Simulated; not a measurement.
# LaAg (Pm-3m): converging λ and the resistivity

One setting at a time: how far do λ and ρ(300 K) of LaAg (Pm-3m) move?

Method: DFT PBEsol, scalar-relativistic, plane waves, PAW.

## Step 1: The starting structure

The structure is cubic, space group Pm-3m (No. 221). Conventional cell: a = 3.760 Å, b = 3.760 Å, c = 3.760 Å, α = 90.00°, β = 90.00°, γ = 90.00°. La has 8 Ag at 3.26 Å nearest. Nearest to Ag lie 8 La at 3.26 Å. Farther neighbours are not listed.

## Step 2: Relaxing cell and atoms

Lattice constant and positions set the bands and the force constants, so the cell is relaxed first.

input.yaml reads:

```yaml
crystal:
  lattice:
    - [3.76, 0.0, 0.0]
    - [0.0, 3.76, 0.0]
    - [0.0, 0.0, 3.76]
  atoms:
    - { symbol: La, position: [0.5, 0.5, 0.5] }
    - { symbol: Ag, position: [0.0, 0.0, 0.0] }
kpoints:
  mp_grid: { grid: [8, 8, 8] }
hamiltonian:
  xc: pbesol
scf:
  occupations: { method: gaussian, width: 0.1 }
output:
  forces: true
  stress: true
  eigenvalues: true
relax:
  adjacent_minimum: "off"
  f_tol: 0.005
  max_steps: 80
  cell: { stress_tol: 0.05 }
```

Command:

```bash
> dft run input.yaml --threads 4 --pin off --max-ram 10240MiB --backend cpu --events-out ev --progress --plain --runs-dir out
```

Numbers of over 12 decimals in the logs are rounded to 6 here.

The program printed:

```text
[the first part of the log is left out]
  E_xc         = -322.357370
  E_vxc        = -382.011177  (∫ρ·V_xc dr)
  E_paw        = -9162.194393  (= ΣΔE_a)
  E_vpaw       = -474.983049  (= ΣTr[D̂ρ^β])
  E_aug_tail   = 0.000286  (compensation charges beyond the density's cutoff)
  E_ewald      = -3269.349193
  E_core_change = 0.492249  (= ΣΔE_core)
  E_smearing   = -0.008314  (= −TS)
  E_closure    = -0.000000  (closes the sum)
  Σ components = -13683.986639   (vs F -13683.986639, Δ=0.00e0)
--- Forces (eV/Å), atoms counted from 1 ---
  atom   1  La     0.00000000     0.00000000    -0.00000000
  atom   2  Ag    -0.00000000    -0.00000000     0.00000000
  max |Σ_I F_I| component: 5.92e-30 eV/Å
--- Stress (GPa, compression-positive) ---
       -0.001042       0.000000       0.000000
        0.000000      -0.001042       0.000000
        0.000000       0.000000      -0.001042
  P = ⅓ Tr σ = -0.0010 GPa (-0.010 kbar)
--- Band table (eV; the first three rows and the last of 35) ---
  k-point 0: bands = ["-78.8575", "-42.3359", "-42.3359", "-42.3359", "-19.5136", "-2.8512", "-2.8512", "-2.8512", "8.1203", "8.1203", "8.1589", "8.8035", "8.8035", "8.8035", "13.6629", "13.6629", "15.0891", "15.0891", "15.0891"]
  k-point 1: bands = ["-78.8575", "-42.3363", "-42.3359", "-42.3359", "-19.5035", "-2.9850", "-2.8425", "-2.8425", "8.1560", "8.2265", "8.4311", "8.8001", "8.8001", "8.8115", "13.6174", "13.7863", "14.9959", "15.0833", "15.0833"]
  k-point 2: bands = ["-78.8574", "-42.3373", "-42.3358", "-42.3358", "-19.4790", "-3.2901", "-2.8212", "-2.8212", "8.2453", "8.4810", "8.7948", "8.7948", "8.8309", "9.1556", "13.5018", "13.7689", "14.8386", "15.0511", "15.0511"]
  k-point 34: bands = ["-78.8573", "-42.3383", "-42.3383", "-42.3383", "-19.3162", "-3.4458", "-3.4458", "-3.4458", "8.7530", "8.7530", "8.7530", "9.2174", "9.2174", "11.7099", "11.7099", "11.7099", "13.5680", "15.1412", "15.1412"]
--- Relaxed structure (3 steps of the walk, 3 accepted, 1 SCFs on fresh bases) ---
  F+E_penalty+E_count = -13683.98663891 eV   max|allowed force component| = 3.418e-30 eV/Å   (the final SCF, on the basis selected at the relaxed cell)
  cell:  # Å, volume = 52.7305 Å³
    - [3.749909, 0, 0]
    - [0, 3.749909, 0.0]
    - [0, 0.0, 3.749909]
  atoms:
    - { symbol: La, position: [0.500000, 0.500000, 0.500000] }
    - { symbol: Ag, position: [0, 0, 0] }
```

Run time: 3.3 s. Hardware: 4 threads of Arm Neoverse V1, shared host; peak memory 0.38 GiB; 10 s of CPU time.

The steps of the relaxation:

| step | energy less that of the first step (eV) | largest force component (eV/Å) | pressure (GPa) | volume (Å³) |
| --- | --- | --- | --- | --- |
| 1 | 0.0000 | 0.0000 | -0.47 | 53.16 |
| 2 | -0.0006 | 0.0000 | 0.17 | 52.58 |
| 3 | -0.0007 | 0.0000 | 0.00 | 52.73 |
| 4 | -0.0006 | 0.0000 | 0.00 | 52.73 |

The log counts 1 steps on a newly chosen plane-wave basis, not all of them marked here; energy and pressure can jump at such steps.

| conventional cell, symmetrised | before | after | change |
| --- | --- | --- | --- |
| a (Å) | 3.760 | 3.750 | -0.3 % |
| b (Å) | 3.760 | 3.750 | -0.3 % |
| c (Å) | 3.760 | 3.750 | -0.3 % |
| volume (Å³/atom) | 26.58 | 26.37 | -0.8 % |

The relaxed structure:

```xyz
2
Lattice="3.7499 0.0000 0.0000 0.0000 3.7499 0.0000 0.0000 0.0000 3.7499" Properties=species:S:1:pos:R:3 pbc="T T T"
La    1.8750    1.8750    1.8750
Ag    0.0000    0.0000    0.0000
```

Numbers from this step:

| Property | Result |
| --- | --- |
| pressure | -0.001042 GPa |
| volume per atom | 26.37 Å³ |
| metallic on mesh | yes |
| gap on the k-mesh | 0 eV |

The largest force is now zero by symmetry and the largest stress component 0.0010 GPa, small enough for phonons.

## Step 3: Coupling and resistivity: k mesh 8×8×8

The k mesh carries the ground state and the response; it alone departs from the middle rung (q 2×2×2, k 6×6×6, scattering 8×8×8, Methfessel–Paxton 0.2 eV or Gaussian 0.15 eV for a magnet, default cutoff).

input.yaml reads:

```yaml
crystal:
  lattice:
    - [3.7499089596, 0.0, 0.0]
    - [0.0, 3.7499089596, 0.0]
    - [0.0, 0.0, 3.7499089596]
  atoms:
    - { symbol: La, position: [0.5, 0.5, 0.5] }
    - { symbol: Ag, position: [0.0, 0.0, 0.0] }
kpoints:
  mp_grid: { grid: [8, 8, 8] }
hamiltonian:
  xc: pbesol
scf:
  occupations: { method: methfessel_paxton, width: 0.2 }
output:
  eigenvalues: true
phonons:
  method: dfpt
  qmesh: [2, 2, 2]
  temperatures: { t_max: 1000, t_step: 50 }
  qpath:
    path:
      - [[0.0, 0.0, 0.0], [0.0, 0.5, 0.0], [0.5, 0.5, 0.0], [0.0, 0.0, 0.0], [0.5, 0.5, 0.5], [0.0, 0.5, 0.0]]
      - [[0.5, 0.5, 0.5], [0.5, 0.5, 0.0]]
    npoints: 10
  electrical_resistivity:
    mesh: [8, 8, 8]
    temperatures: [20.0, 50.0, 80.0, 100.0, 150.0, 200.0, 273.0, 300.0, 400.0, 500.0, 600.0, 800.0]
  superconductivity: { mesh: [8, 8, 8], eliashberg_equations: false }
```

The program printed:

```text
[the first part of the log is left out]
  E_hartree    = 1451.388754
  E_xc         = -322.360314
  E_vxc        = -382.014873  (∫ρ·V_xc dr)
  E_paw        = -9162.184322  (= ΣΔE_a)
  E_vpaw       = -474.972421  (= ΣTr[D̂ρ^β])
  E_aug_tail   = 0.000286  (compensation charges beyond the density's cutoff)
  E_ewald      = -3269.349193
  E_core_change = 0.492249  (= ΣΔE_core)
  E_smearing   = 0.003137  (= −TS)
  E_closure    = -0.000000  (closes the sum)
  Σ components = -13683.981077   (vs F -13683.981077, Δ=0.00e0)
--- Band table (eV; the first three rows and the last of 35) ---
  k-point 0: bands = ["-78.8579", "-42.3363", "-42.3363", "-42.3363", "-19.5150", "-2.8522", "-2.8522", "-2.8522", "8.1200", "8.1200", "8.1587", "8.8033", "8.8033", "8.8033", "13.6626", "13.6626", "15.0869", "15.0869", "15.0869"]
  k-point 1: bands = ["-78.8579", "-42.3367", "-42.3362", "-42.3362", "-19.5049", "-2.9860", "-2.8434", "-2.8434", "8.1557", "8.2262", "8.4310", "8.7999", "8.7999", "8.8113", "13.6171", "13.7859", "14.9937", "15.0811", "15.0811"]
  k-point 2: bands = ["-78.8578", "-42.3377", "-42.3362", "-42.3362", "-19.4803", "-3.2910", "-2.8222", "-2.8222", "8.2450", "8.4807", "8.7945", "8.7945", "8.8306", "9.1555", "13.5015", "13.7686", "14.8366", "15.0493", "15.0493"]
  k-point 34: bands = ["-78.8576", "-42.3386", "-42.3386", "-42.3386", "-19.3175", "-3.4467", "-3.4467", "-3.4467", "8.7527", "8.7527", "8.7527", "9.2170", "9.2170", "11.7098", "11.7098", "11.7098", "13.5671", "15.1388", "15.1388"]
--- Phonons (Γ-DFPT): 2 representative perturbations + reference (Σ response iterations 8) ---
  ASR residual: 2.226e-5 → 0.000e0 eV/Å²; symmetrization residual: 2.130e-7 eV/Å²
  ASR residual per site (eV/Å²): 1.25e-5 2.23e-5
  Γ frequencies (cm⁻¹): 0.00 0.00 0.00 103.88 103.88 103.88
--- Phonons (arbitrary-q DFPT): 4 irreducible q on the 2×2×2 mesh ---
  q = [0.0000, 0.0000, 0.0000] (star 1, of the zone-centre solve; hermiticity 1.77e-7, symmetrization 9.69e-12): -0.00 0.00 0.00 103.88 103.88 103.88
  q = [0.0000, 0.0000, -0.5000] (star 3, 4 solved perturbations in 400 linear systems a pass and spin channel, the states on 125 of 512 k-point pairs; hermiticity 4.00e-14, symmetrization 8.99e-13): 66.80 66.80 72.03 79.53 79.53 103.20
  q = [0.0000, -0.5000, -0.5000] (star 3, 4 solved perturbations in 400 linear systems a pass and spin channel, the states on 125 of 512 k-point pairs; hermiticity 1.17e-7, symmetrization 8.29e-13): -27.83 -27.83 53.80 75.41 107.86 107.86
  q = [-0.5000, -0.5000, -0.5000] (star 1, 2 solved perturbations on 75 of 512 k-point pairs; hermiticity 7.76e-14, symmetrization 1.09e-12): 61.82 61.82 61.82 91.58 91.58 91.58
  sum rule: each row above includes the acoustic sum rule's correction from the zone centre's row sums; it moved no ω² by more than (0.24 cm⁻¹)²
  mesh force constants: q→R imaginary residual 2.42e-17; ASR residual 2.226e-5 → 0.000e0 eV/Å²; symmetrization residual 4.441e-15 eV/Å²
  interpolated dispersion: 62 rows × 6 modes
  density of states and harmonic sums: on the 18×18×18 q-mesh, interpolated from the force constants of a 2×2×2 supercell (no non-analytic term)
  largest difference from the sums on the solved wave vectors: F 3.06e-1 eV, S 3.94e-4 and C_V 8.86e-5 eV/K
  zero-point energy: 0.025872 eV/cell   skipped modes (ω ≤ 0): 35, of them read as no rigid motion or as one in doubt: 32 (1.101e-1 modes/cell left out, lowest -27.83 cm⁻¹)   left out of the sums: 1.84e-2 of the cell's modes: C_V's classical limit lies that fraction below 3 k_B per atom; for a crystal, a wire or a layer, F and S can be off by more, and a phonons.interpolated_qmesh denser along its periods is the remedy for the sampling
Error: electrical resistivity: the mode of lowest frequency at the wavevector [0.0000, -0.5000, -0.5000] is imaginary, -27.83 cm⁻¹ (written negative): the force constants describe an unstable lattice; relax the structure, enlarge phonons.supercell (under dfpt, kpoints.mp_grid), or, with a block electrical_resistivity or superconductivity, name a file of force constants under which the crystal is stable (phonons.electron_phonon_force_constants)
The harmonic force constants that this run solved are whole in <dir>
```

Elapsed: 46 s, on 4 threads; peak memory 0.69 GiB.

The run ended with an error.

The program's message: “electrical resistivity: the mode of lowest frequency at the wavevector [0.0000, -0.5000, -0.5000] is imaginary, -27.83 cm⁻¹ (written negative): the force constants describe an unstable lattice; relax …”

The run stops because a mode is imaginary on the scattering mesh, where no scattering rate is defined; denser k meshes, other smearings and, between solved wavevectors, finer q meshes show whether the instability is real.

(Part 1 of 4 ends here.)

[Logs are printed without paths, hosts, clocks, repeated set-up lines and the standing remarks that a program may print on its own settings, such as how far it seeks lower states.]

[Hosts, paths, dates, database ids (printed as entryN), source tags and the programs' standing remarks are cut or masked in the printed files.]
